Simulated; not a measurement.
Records of electronic-structure calculations.

**Molecular dynamics of twisted Janus MoSSe bilayer, 21.79° (42 atoms)**

The cell holds 42 atoms: 14 Mo, 14 S and 14 Se. Cell: a = 8.519 Å, b = 8.519 Å, c = 21.660 Å, α = 90.0°, β = 90.0°, γ = 120.0°. It derives from MoSeS (Janus MoSSe). Janus MoSSe (a = 3.22 A) under Janus MoSSe (a = 3.22 A), bilayer, commensurate cell of 7 unit cells a layer, twist 21.79 deg; facing atoms 3.2 A apart; 12 A of vacuum; flat layers, displaced by a Gaussian of 0.01 A. Regions: layer 1, 21 atoms (7 Mo, 7 S and 7 Se); layer 2, 21 atoms (7 Mo, 7 S and 7 Se). Vacuum lies along c.

```
method                                                       : Kohn-Sham DFT, r2SCAN+D3(BJ), PAW (set soft_2), plane waves
program                                                      : unnamed code
settings of one run                                          : cutoff 500 eV, 1×1×1 k-mesh, Gaussian occupations, smearing width 0.05 eV
cost                                                         : 2 runs, 41 min in all on 4 threads of Arm Neoverse V2, shared host (the runs of this entry)
notes                                                        : One k-point samples the zone, so gaps and level spacings can miss the band edges. The program’s warnings: dispersion damping borrowed and xc potential rough in thin density. The run spans 0.18 ps, too short for its means to be equilibrium values.
mean temperature, second half                                : 288.4 K
temperature swing, second half                               : 66.91 K
slope of the conserved energy against time, by least squares : 0.2079 meV/atom/ps
free energy per atom                                         : -3784.8658 eV/atom
r.m.s. force component                                       : 0.4638 eV/Å
spacing of highest filled and lowest empty level             : 1.29 eV
wall time of the 2 DFT runs                                  : 41 min
```

Over the second half of 182 fs the temperature averages 288 K with swings of 67 K r.m.s. The conserved energy stays within 0.14 meV/atom, peak to peak. The mean temperature of 288 K lies well off the 400 K of the input, so the thermostat hasn't yet brought the run to equilibrium.

[Logs are printed without paths, hosts, clocks, repeated set-up lines and the standing remarks that a program may print on its own settings, such as how far it seeks lower states.]

[Hosts, paths, dates, database ids (printed as entryN), source tags and the programs' standing remarks are cut or masked in the printed files.]
